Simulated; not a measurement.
## Ba on Os(0001): change of the work function

How does one ordered layer of Ba (bridge site) change the work function of Os(0001), and what dipole does each adsorbate carry?

Calculated with an electronic-structure code; plane-wave DFT, RPBE, built-in PAW, in the first sound run; inputs show where later runs differ.

## 1. The structure

The cell holds 4 atoms: 4 Os. Its edges and angles: a = 2.740 Å, b = 2.740 Å, c = 24.490 Å, α = 90.0°, β = 90.0°, γ = 60.0°. Vacuum lies along c.

## 2. The clean slab

The bare slab comes first, as the zero from which every change is counted. The two lowest layers are held at bulk places and the upper ones relax. The dipole correction removes the false field that a one-sided slab makes across the periodic vacuum, so each face gets a flat vacuum level of its own.

The input, input.yaml:

```yaml
crystal:
  lattice:
    - [2.74, 0.0, 0.0]
    - [1.37, 2.3729096064, 0.0]
    - [0.0, 0.0, 24.48969]
  atoms:
    - { symbol: Os, position: [0.6666666667, 0.6666666667, 0.3675015894] }
    - { symbol: Os, position: [0.0, 0.0, 0.4558338631] }
    - { symbol: Os, position: [0.6666666667, 0.6666666667, 0.5441661369] }
    - { symbol: Os, position: [0.0, 0.0, 0.6324984106] }
kpoints:
  mp_grid: { grid: [13, 13, 1] }
hamiltonian:
  xc: rpbe
scf:
  occupations: { method: fermi_dirac, width: 0.1 }
  convergence: { dr2_threshold: 1.0e-08 }
efield:
  axis: 3
  dipole_correction: true
  ramp_position: 0.97
  ramp_width: 0.06
relax:
  f_tol: 0.02
  max_steps: 60
  constraints: [{ sites: [0, 1] }]
output:
  write_potential: true
  write_density: true
  volumetric_format: npy
```

On the command line:

```console
$ dft run input.yaml --threads 4 --pin off --max-ram 6144MiB --backend cpu --events-out ev --progress --plain --runs-dir out
```

Numbers of over 12 decimals in the logs are rounded to 6 here.

What it wrote:

```text
Engine: dft, x86_64-unknown-linux-gnu
Pseudopotentials: kind: paw
Pseudopotential: Os, paw, valence charge 16, recommended cutoff 420 eV (normal), Os.paw
Functional definition: RPBE
  parameter kappa = 0.804
  parameter beta = 0.066725
  exchange = rpbe_x(kappa = kappa, mu = beta*pi^2/3)
  correlation = pbe_c(beta = beta)
Crystal: 4 atoms, lattice volume = 159.226 Å³
Basis set: ecut = 420 eV, 3123 PW (Γ), exchange–correlation on 40×40×360 points (8 copies of the dense FFT grid, shifted against one another)
Bands: 39, of which v1, the nominal top of the filled ones, is band 32 counted from 1 (31 counted from 0)
Symmetry: 6 space group operations
k-points: 21 of 169 (time reversal used)
Non-local potential: Os, projectors of the file, l = 0: 3, l = 1: 2, l = 2: 2, l = 3: 1
PAW form: soft (Blöchl's): semilocal exchange-correlation on the pseudo side does not see the compensation charge
PAW frozen core: Os, regenerated for the run's functional, and the local potential with it (the file was generated under x = pbe(κ = 0.804, μ = 0.219515), c = pbe(β = 0.066725))
PAW one-centre angular grid: Os, 590 points (default); XC on 64 Gauss nodes
Initial density: superposition of atomic densities (neutral atoms: chi_scale 0, normalization atom), corrected by the library's trained network
Initial wavefunctions: pseudopotential atomic-orbital guess
Functional: x = rpbe, c = pbe(β = 0.066725)
SCF iter   1: F=—  HF=-45588.615149 eV  |F-HF|=—  |Δ(HF+E_count)|=         —  Δρ=6.29e-3  dr2=1.94e-1  ethr=1.77e-3  p=0.000 e·Å  D=2.53e-13 V/Å  ΔV_dip=-0.00 eV  dr2_dipole=9.86e-8  V_vac-E_F(+/−)=5.28/5.28 eV  ⟨swp⟩=8.3  Hψ=3992  notcnv=0
efield: sawtooth ramp at fractional position 0.9700 (set: `efield.ramp_position`, or a place that a band, a saddle search or an elastic batch's reference lends), width 0.0600; the density the first Hamiltonian is built on has a dipole p = 0.000 e·Å; the dipole correction subtracts the counter field D = 2.53e-13 V/Å, which shifts the + side's vacuum level by -0.00 eV against the − side's; the planar-averaged density in the ramp window peaks in size at 4.3e-5 e/Å³
preconditioner: auto → LDOS  [metal: Δε(μ)=0.069 eV  Ē_g=5.630 eV  σ=0.100 eV  W_gap=0.17  n_scr=18 (ndim 8)  ℏωp=16.6 eV  f_vac=0.579  D(μ)=3.45/eV (n_scr^D=14)  β→1.0]
SCF iter   2: F=—  HF=-45588.625378 eV  |F-HF|=—  |Δ(HF+E_count)|=   1.02e-2  Δρ=2.45e-3  dr2=2.95e-2  ethr=3.03e-4  p=-0.000 e·Å  D=-5.55e-5 V/Å  ΔV_dip=0.00 eV  dr2_dipole=1.13e-6  V_vac-E_F(+/−)=5.25/5.24 eV  ⟨swp⟩=2.0  Hψ=1410  notcnv=0
SCF iter   3: F=—  HF=-45588.621906 eV  |F-HF|=—  |Δ(HF+E_count)|=   3.47e-3  Δρ=1.25e-3  dr2=9.69e-3  ethr=4.61e-5  p=0.000 e·Å  D=2.89e-5 V/Å  ΔV_dip=-0.00 eV  dr2_dipole=4.56e-7  V_vac-E_F(+/−)=5.29/5.29 eV  ⟨swp⟩=2.9  Hψ=1746  notcnv=0
SCF iter   4: F=—  HF=-45588.619967 eV  |F-HF|=—  |Δ(HF+E_count)|=   1.94e-3  Δρ=2.84e-4  dr2=3.81e-4  ethr=1.51e-5  p=-0.000 e·Å  D=-7.19e-6 V/Å  ΔV_dip=0.00 eV  dr2_dipole=6.89e-8  V_vac-E_F(+/−)=5.27/5.27 eV  ⟨swp⟩=2.0  Hψ=1177  notcnv=0
SCF iter   5: F=—  HF=-45588.619929 eV  |F-HF|=—  |Δ(HF+E_count)|=   3.84e-5  Δρ=8.04e-5  dr2=2.39e-5  ethr=5.95e-7  p=-0.000 e·Å  D=-4.32e-7 V/Å  ΔV_dip=0.00 eV  dr2_dipole=8.13e-9  V_vac-E_F(+/−)=5.26/5.26 eV  ⟨swp⟩=2.8  Hψ=1431  notcnv=0
SCF iter   6: F=—  HF=-45588.619945 eV  |F-HF|=—  |Δ(HF+E_count)|=   1.65e-5  Δρ=2.05e-5  dr2=1.88e-6  ethr=3.74e-8  p=-0.000 e·Å  D=-4.46e-6 V/Å  ΔV_dip=0.00 eV  dr2_dipole=8.83e-10  V_vac-E_F(+/−)=5.25/5.25 eV  ⟨swp⟩=2.7  Hψ=1361  notcnv=0
SCF iter   7: F=—  HF=-45588.619960 eV  |F-HF|=—  |Δ(HF+E_count)|=   1.50e-5  Δρ=7.03e-6  dr2=8.28e-8  ethr=2.94e-9  p=0.000 e·Å  D=5.53e-7 V/Å  ΔV_dip=-0.00 eV  dr2_dipole=1.47e-10  V_vac-E_F(+/−)=5.25/5.25 eV  ⟨swp⟩=3.0  Hψ=1324  notcnv=0
SCF iter   8: F=—  HF=-45588.619960 eV  |F-HF|=—  |Δ(HF+E_count)|=   1.58e-7  Δρ=1.78e-6  dr2=1.33e-8  ethr=1.56e-11  p=-0.000 e·Å  D=-2.12e-6 V/Å  ΔV_dip=0.00 eV  dr2_dipole=2.73e-11  V_vac-E_F(+/−)=5.25/5.25 eV  ⟨swp⟩=12.0  Hψ=6599  notcnv=0
SCF iter   9: F=-45588.619960 eV  HF=-45588.619960 eV  |F-HF|=2.50e-9  |Δ(HF+E_count)|=   5.59e-9  Δρ=6.35e-7  dr2=1.39e-9  ethr=1.56e-11  p=0.000 e·Å  D=1.69e-7 V/Å  ΔV_dip=-0.00 eV  dr2_dipole=3.61e-12  V_vac-E_F(+/−)=5.25/5.25 eV  ⟨swp⟩=10.1  Hψ=5718  notcnv=0
SCF 1 converged in 9 iterations: F = -45588.619960 eV  dr2 = 1.39e-9
  greatest PAW one-centre occupation: 1.000 electrons in one spin orbital (limit 2), on the Os atom at site 1 (counted from 0), in its partial waves of l = 0
relax step   1: F+E_penalty+E_count = -45588.61996038 eV  Δ(F+E_penalty+E_count) = +0.000e0 eV  max|allowed force component| = 6.800e-1 eV/Å  Δτ_max = 0.0000 Å  (9 SCF iters, accepted)
Initial density: handed on by an earlier stage of this run
Initial wavefunctions: those handed on with the density
iter 1 solved again at ethr=6.46e-5 eV; its pass at ethr=3.10e-3 eV (dr2=4.14e-2 eV) is discarded
SCF iter   1: F=—  HF=-45588.625279 eV  |F-HF|=—  |Δ(HF+E_count)|=         —  Δρ=2.74e-3  dr2=3.82e-2  ethr=6.46e-5  p=0.000 e·Å  D=5.07e-7 V/Å  ΔV_dip=-0.00 eV  dr2_dipole=7.24e-3  V_vac-E_F(+/−)=5.23/5.23 eV  ⟨swp⟩=2.0  Hψ=3020  notcnv=0
efield: sawtooth ramp at fractional position 0.9700 (set: `efield.ramp_position`, or a place that a band, a saddle search or an elastic batch's reference lends), width 0.0600; the density the first Hamiltonian is built on has a dipole p = 0.000 e·Å; the dipole correction subtracts the counter field D = 5.07e-7 V/Å, which shifts the + side's vacuum level by -0.00 eV against the − side's; the planar-averaged density in the ramp window peaks in size at 2.9e-6 e/Å³
preconditioner: auto → LDOS  [metal: Δε(μ)=0.062 eV  Ē_g=5.661 eV  σ=0.100 eV  W_gap=0.15  n_scr=18 (ndim 8)  ℏωp=16.6 eV  f_vac=0.582  D(μ)=3.53/eV (n_scr^D=14)  β→1.0]
SCF iter   2: F=—  HF=-45588.631348 eV  |F-HF|=—  |Δ(HF+E_count)|=   6.07e-3  Δρ=2.96e-3  dr2=5.02e-2  ethr=5.98e-5  p=0.003 e·Å  D=3.58e-3 V/Å  ΔV_dip=-0.09 eV  dr2_dipole=3.10e-6  V_vac-E_F(+/−)=5.12/5.21 eV  ⟨swp⟩=3.1  Hψ=1829  notcnv=0
SCF iter   3: F=—  HF=-45588.620220 eV  |F-HF|=—  |Δ(HF+E_count)|=   1.11e-2  Δρ=7.49e-4  dr2=2.71e-3  ethr=5.98e-5  p=0.002 e·Å  D=2.42e-3 V/Å  ΔV_dip=-0.06 eV  dr2_dipole=2.30e-5  V_vac-E_F(+/−)=5.16/5.22 eV  ⟨swp⟩=2.0  Hψ=1160  notcnv=0
SCF iter   4: F=—  HF=-45588.619767 eV  |F-HF|=—  |Δ(HF+E_count)|=   4.53e-4  Δρ=1.52e-4  dr2=1.12e-4  ethr=4.23e-6  p=0.002 e·Å  D=1.87e-3 V/Å  ΔV_dip=-0.05 eV  dr2_dipole=1.17e-6  V_vac-E_F(+/−)=5.17/5.22 eV  ⟨swp⟩=2.9  Hψ=1697  notcnv=0
[...]
efield: sawtooth ramp at fractional position 0.9700 (set: `efield.ramp_position`, or a place that a band, a saddle search or an elastic batch's reference lends), width 0.0600; the density the first Hamiltonian is built on has a dipole p = 0.002 e·Å; the dipole correction subtracts the counter field D = 1.87e-3 V/Å, which shifts the + side's vacuum level by -0.05 eV against the − side's; the planar-averaged density in the ramp window peaks in size at 2.8e-6 e/Å³
preconditioner: auto → LDOS  [metal: Δε(μ)=0.049 eV  Ē_g=5.624 eV  σ=0.100 eV  W_gap=0.12  n_scr=18 (ndim 8)  ℏωp=16.6 eV  f_vac=0.580  D(μ)=3.43/eV (n_scr^D=14)  β→1.0]
SCF iter   2: F=—  HF=-45588.636776 eV  |F-HF|=—  |Δ(HF+E_count)|=   1.79e-3  Δρ=1.73e-3  dr2=1.83e-2  ethr=2.30e-5  p=-0.000 e·Å  D=-4.59e-4 V/Å  ΔV_dip=0.01 eV  dr2_dipole=3.63e-8  V_vac-E_F(+/−)=5.25/5.24 eV  ⟨swp⟩=3.0  Hψ=1724  notcnv=0
SCF iter   3: F=—  HF=-45588.632882 eV  |F-HF|=—  |Δ(HF+E_count)|=   3.89e-3  Δρ=4.80e-4  dr2=1.39e-3  ethr=2.30e-5  p=0.000 e·Å  D=3.59e-4 V/Å  ΔV_dip=-0.01 eV  dr2_dipole=4.15e-5  V_vac-E_F(+/−)=5.23/5.24 eV  ⟨swp⟩=2.0  Hψ=1160  notcnv=0
SCF iter   4: F=—  HF=-45588.632670 eV  |F-HF|=—  |Δ(HF+E_count)|=   2.11e-4  Δρ=1.07e-4  dr2=7.78e-5  ethr=2.17e-6  p=0.001 e·Å  D=7.92e-4 V/Å  ΔV_dip=-0.02 eV  dr2_dipole=3.20e-6  V_vac-E_F(+/−)=5.22/5.24 eV  ⟨swp⟩=2.6  Hψ=1535  notcnv=0
SCF iter   5: F=—  HF=-45588.632659 eV  |F-HF|=—  |Δ(HF+E_count)|=   1.14e-5  Δρ=3.70e-5  dr2=2.92e-6  ethr=1.22e-7  p=0.001 e·Å  D=7.07e-4 V/Å  ΔV_dip=-0.02 eV  dr2_dipole=7.53e-7  V_vac-E_F(+/−)=5.22/5.23 eV  ⟨swp⟩=2.5  Hψ=1299  notcnv=0
SCF iter   6: F=—  HF=-45588.632666 eV  |F-HF|=—  |Δ(HF+E_count)|=   6.85e-6  Δρ=1.33e-5  dr2=5.47e-7  ethr=4.57e-9  p=0.001 e·Å  D=7.72e-4 V/Å  ΔV_dip=-0.02 eV  dr2_dipole=3.05e-9  V_vac-E_F(+/−)=5.22/5.24 eV  ⟨swp⟩=3.0  Hψ=1610  notcnv=0
SCF iter   7: F=—  HF=-45588.632666 eV  |F-HF|=—  |Δ(HF+E_count)|=   2.06e-7  Δρ=3.94e-6  dr2=4.28e-8  ethr=8.54e-10  p=0.001 e·Å  D=7.72e-4 V/Å  ΔV_dip=-0.02 eV  dr2_dipole=5.17e-12  V_vac-E_F(+/−)=5.22/5.24 eV  ⟨swp⟩=2.0  Hψ=1201  notcnv=0
SCF iter   8: F=-45588.632666 eV  HF=-45588.632666 eV  |F-HF|=2.33e-10  |Δ(HF+E_count)|=   3.91e-8  Δρ=1.38e-6  dr2=5.69e-9  ethr=1.56e-11  p=0.001 e·Å  D=7.70e-4 V/Å  ΔV_dip=-0.02 eV  dr2_dipole=1.16e-10  V_vac-E_F(+/−)=5.22/5.24 eV  ⟨swp⟩=11.1  Hψ=6292  notcnv=0
SCF 3 converged in 8 iterations: F = -45588.632666 eV  dr2 = 5.69e-9
relax step   3: F+E_penalty+E_count = -45588.63266580 eV  Δ(F+E_penalty+E_count) = -1.271e-2 eV  max|allowed force component| = 9.704e-2 eV/Å  Δτ_max = 0.0236 Å  (8 SCF iters, accepted)
SCF iter   1: F=—  HF=-45588.632926 eV  |F-HF|=—  |Δ(HF+E_count)|=         —  Δρ=2.42e-4  dr2=2.58e-4  ethr=6.01e-6  p=0.001 e·Å  D=7.70e-4 V/Å  ΔV_dip=-0.02 eV  dr2_dipole=1.86e-5  V_vac-E_F(+/−)=5.21/5.23 eV  ⟨swp⟩=2.0  Hψ=1504  notcnv=0
efield: sawtooth ramp at fractional position 0.9700 (set: `efield.ramp_position`, or a place that a band, a saddle search or an elastic batch's reference lends), width 0.0600; the density the first Hamiltonian is built on has a dipole p = 0.001 e·Å; the dipole correction subtracts the counter field D = 7.70e-4 V/Å, which shifts the + side's vacuum level by -0.02 eV against the − side's; the planar-averaged density in the ramp window peaks in size at 2.3e-6 e/Å³
preconditioner: auto → LDOS  [metal: Δε(μ)=0.012 eV  Ē_g=5.628 eV  σ=0.100 eV  W_gap=0.03  n_scr=18 (ndim 8)  ℏωp=16.6 eV  f_vac=0.581  D(μ)=3.47/eV (n_scr^D=14)  β→1.0]
SCF iter   2: F=—  HF=-45588.632944 eV  |F-HF|=—  |Δ(HF+E_count)|=   1.82e-5  Δρ=1.95e-4  dr2=2.04e-4  ethr=4.02e-7  p=0.001 e·Å  D=9.32e-4 V/Å  ΔV_dip=-0.02 eV  dr2_dipole=1.02e-6  V_vac-E_F(+/−)=5.21/5.23 eV  ⟨swp⟩=3.0  Hψ=1644  notcnv=0
SCF iter   3: F=—  HF=-45588.632901 eV  |F-HF|=—  |Δ(HF+E_count)|=   4.30e-5  Δρ=4.31e-5  dr2=9.55e-6  ethr=3.19e-7  p=0.001 e·Å  D=8.50e-4 V/Å  ΔV_dip=-0.02 eV  dr2_dipole=6.03e-7  V_vac-E_F(+/−)=5.21/5.23 eV  ⟨swp⟩=2.6  Hψ=1337  notcnv=0
SCF iter   4: F=—  HF=-45588.632909 eV  |F-HF|=—  |Δ(HF+E_count)|=   7.53e-6  Δρ=7.89e-6  dr2=2.00e-7  ethr=1.49e-8  p=0.001 e·Å  D=8.52e-4 V/Å  ΔV_dip=-0.02 eV  dr2_dipole=1.32e-8  V_vac-E_F(+/−)=5.21/5.23 eV  ⟨swp⟩=3.0  Hψ=1517  notcnv=0
SCF iter   5: F=—  HF=-45588.632909 eV  |F-HF|=—  |Δ(HF+E_count)|=   8.76e-8  Δρ=2.58e-6  dr2=1.76e-8  ethr=3.12e-10  p=0.001 e·Å  D=8.63e-4 V/Å  ΔV_dip=-0.02 eV  dr2_dipole=2.06e-12  V_vac-E_F(+/−)=5.21/5.23 eV  ⟨swp⟩=2.4  Hψ=1485  notcnv=0
SCF iter   6: F=-45588.632909 eV  HF=-45588.632909 eV  |F-HF|=7.55e-9  |Δ(HF+E_count)|=   2.28e-8  Δρ=1.15e-6  dr2=5.66e-9  ethr=1.56e-11  p=0.001 e·Å  D=8.64e-4 V/Å  ΔV_dip=-0.02 eV  dr2_dipole=1.22e-10  V_vac-E_F(+/−)=5.21/5.23 eV  ⟨swp⟩=10.8  Hψ=5938  notcnv=0
SCF 4 converged in 6 iterations: F = -45588.632909 eV  dr2 = 5.66e-9
relax step   4: F+E_penalty+E_count = -45588.63290865 eV  Δ(F+E_penalty+E_count) = -2.429e-4 eV  max|allowed force component| = 3.276e-3 eV/Å  Δτ_max = 0.0055 Å  (6 SCF iters, accepted)
NSCF: frozen V_eff on 21 k-points
the band table was solved once a step of the walk had ended and its energy, with any forces and stress, was formed, with the checks that follow a solve (3645 applications of the Hamiltonian). They found nothing against the state; the energy, forces and stress were not computed again (output.eigenvalues in the input reference)
SCF converged after 6 iterations
Free energy (F): -45588.632909 eV
Harris-Foulkes:  -45588.632909 eV  (|F-HF|=7.55e-9)
Internal energy: -45588.514676 eV  (E = F + TS)
E sigma→0 (E₀):  -45588.573792 eV
Entropy (-TS):   -0.118233 eV (-29.558 meV/atom)
Fermi energy:    5.821251 eV
Dipole field:    D = 0.000880 V/Å  (p = 0.000775 e·Å, saw-weighted, corrected)
Work function:   Φ+ = 5.2109 eV   Φ− = 5.2325 eV
Levels:          The Fermi level and band energies are counted from a zero that moves with the ramp; work functions are not
--- Per-component energies (eV) ---
  E_band       = -1535.020380
  E_kinetic    = 2241.724972
  E_local      = -102554.432925  (includes V_loc(G=0)·N_el)
  E_nonlocal   = -11.732055
  E_hartree    = 50376.709002
  E_xc         = -1064.205938
  E_vxc        = -1130.721773  (∫ρ·V_xc dr)
  E_paw        = -36098.203091  (= ΣΔE_a)
  E_vpaw       = -833.260026  (= ΣTr[D̂ρ^β])
  E_aug_tail   = -0.000319  (compensation charges beyond the density's cutoff)
  E_efield     = 0.000000  (sawtooth field / dipole correction)
  E_vefield    = -0.000225  (∫n·V_field dr)
  E_ewald      = 41521.720709
  E_core_change = -0.095031  (= ΣΔE_core)
  E_smearing   = -0.118233  (= −TS)
  E_closure    = -0.000000  (closes the sum)
  Σ components = -45588.632909   (vs F -45588.632909, Δ=0.00e0)
--- Forces (eV/Å), atoms counted from 1 ---
  atom   1  Os     0.00000000    -0.00000000     0.48147270
  atom   2  Os     0.00000000     0.00000000    -0.47655225
  atom   3  Os     0.00000000    -0.00000000    -0.00167007
  atom   4  Os     0.00000000     0.00000000    -0.00327576
  max |Σ_I F_I| component: 2.54e-5 eV/Å
--- Band table (eV; the first three rows and the last of 21) ---
  k-point 0: bands = [... 28 lower, 3.4982, 3.6292, 3.6292, 5.0480, 5.0480, 5.2394, 6.1984, 6.2404, ... 3 higher]
  k-point 1: bands = [... 28 lower, 3.6147, 3.6499, 3.7981, 4.7573, 4.9813, 5.1430, 5.5040, 6.1740, ... 3 higher]
  k-point 2: bands = [... 28 lower, 3.5733, 3.9744, 4.1706, 4.2997, 4.6652, 5.0388, 5.4331, 6.0560, ... 3 higher]
  k-point 20: bands = [... 28 lower, 3.5607, 4.3362, 5.2066, 6.6670, 6.7079, 6.9546, 7.4423, 7.7037, ... 3 higher]
--- Relaxed structure (4 steps of the walk, 3 accepted, 0 SCFs on fresh bases) ---
  F+E_penalty+E_count = -45588.63290865 eV   max|allowed force component| = 3.276e-3 eV/Å
  atoms:
    - { symbol: Os, position: [0.666667, 0.666667, 0.3675015894] }
    - { symbol: Os, position: [0.0, 0.0, 0.4558338631] }
    - { symbol: Os, position: [0.666667, 0.666667, 0.545357] }
    - { symbol: Os, position: [-3.5532816560639346e-19, 0, 0.631961] }
```

The job ended after 10 s (4 threads of Intel Xeon 6975P-C (Granite Rapids), shared host; peak memory 0.56 GiB).

Step by step:

```
step  energy less that of the first step (eV)  largest force component (eV/Å)
   1                                   0.0000                          0.6800
   2                                   0.0002                          0.6765
   3                                  -0.0127                          0.0970
   4                                  -0.0129                          0.0033
```

Relaxation step 2 was tried and not accepted.

Forces are held to the 6 operations that the run works with; a distortion that breaks them can't arise in this run.

The atoms that moved most (Å):

```
atom     dx     dy      dz  length
 Os3  0.000  0.000   0.029   0.029
 Os4  0.000  0.000  -0.013   0.013
```

Numbers from this step:

* energy at zero smearing: -45588.5738 eV
* work function, upper face: 5.211 eV
* work function, lower face: 5.232 eV
* dipole along the normal: 7.75e-4 e·Å
* step between the vacuum levels: -0.02156 eV

Running mean over 2.16323 Å of the planar mean; the ramp of the sawtooth is left out. Electron's electrostatic potential energy less the Fermi level against z:

z (Å), electron's electrostatic potential energy less the Fermi level (eV) and a bar from the least value:
```
      3.0        5.2 ##############################
      3.5        5.2 ##############################
      4.0        5.2 ##############################
      4.5        5.2 ##############################
      5.0        5.2 ##############################
      5.5        5.2 ##############################
      6.0        5.1 ##############################
      6.5        4.9 #############################
      7.0        3.9 ############################
      7.5        0.6 #######################
      8.0       -5.1 #############
      8.5      -10.2 #####
      9.0      -12.3 ##
      9.5      -12.7 #
     10.0      -12.8 #
     10.5      -13.0 #
     11.0      -13.0 #
     11.5      -13.0 #
     12.0      -12.8 #
     12.5      -12.8 #
     13.0      -13.0 #
     13.5      -13.2 
     14.0      -13.4 
     14.5      -13.4 
     15.0      -13.0 #
     15.5      -12.4 ##
     16.0      -10.1 #####
     16.5       -4.9 ##############
     17.0        0.8 #######################
     17.5        4.0 ############################
     18.0        4.9 #############################
     18.5        5.1 ##############################
     19.0        5.2 ##############################
     19.5        5.2 ##############################
     20.0        5.2 ##############################
     20.5        5.2 ##############################
     21.0        5.2 ##############################
```

The relaxation took 4 steps and lowered the energy by 0.013 eV; the largest force on the free atoms ends at 0.0033 eV/Å.

The work function of the upper face is 5.21 eV.

(Continued in part 2 of 5.)

[Logs are printed without paths, hosts, clocks, repeated set-up lines and the standing remarks that a program may print on its own settings, such as how far it seeks lower states.]

[Hosts, paths, dates, database ids (printed as entryN), source tags and the programs' standing remarks are cut or masked in the printed files.]

[Maps of the electrostatic potential energy from the program leave out the sawtooth potential of an applied field or a dipole correction, so their vacuum need not be flat; planar profiles and work functions include it.]
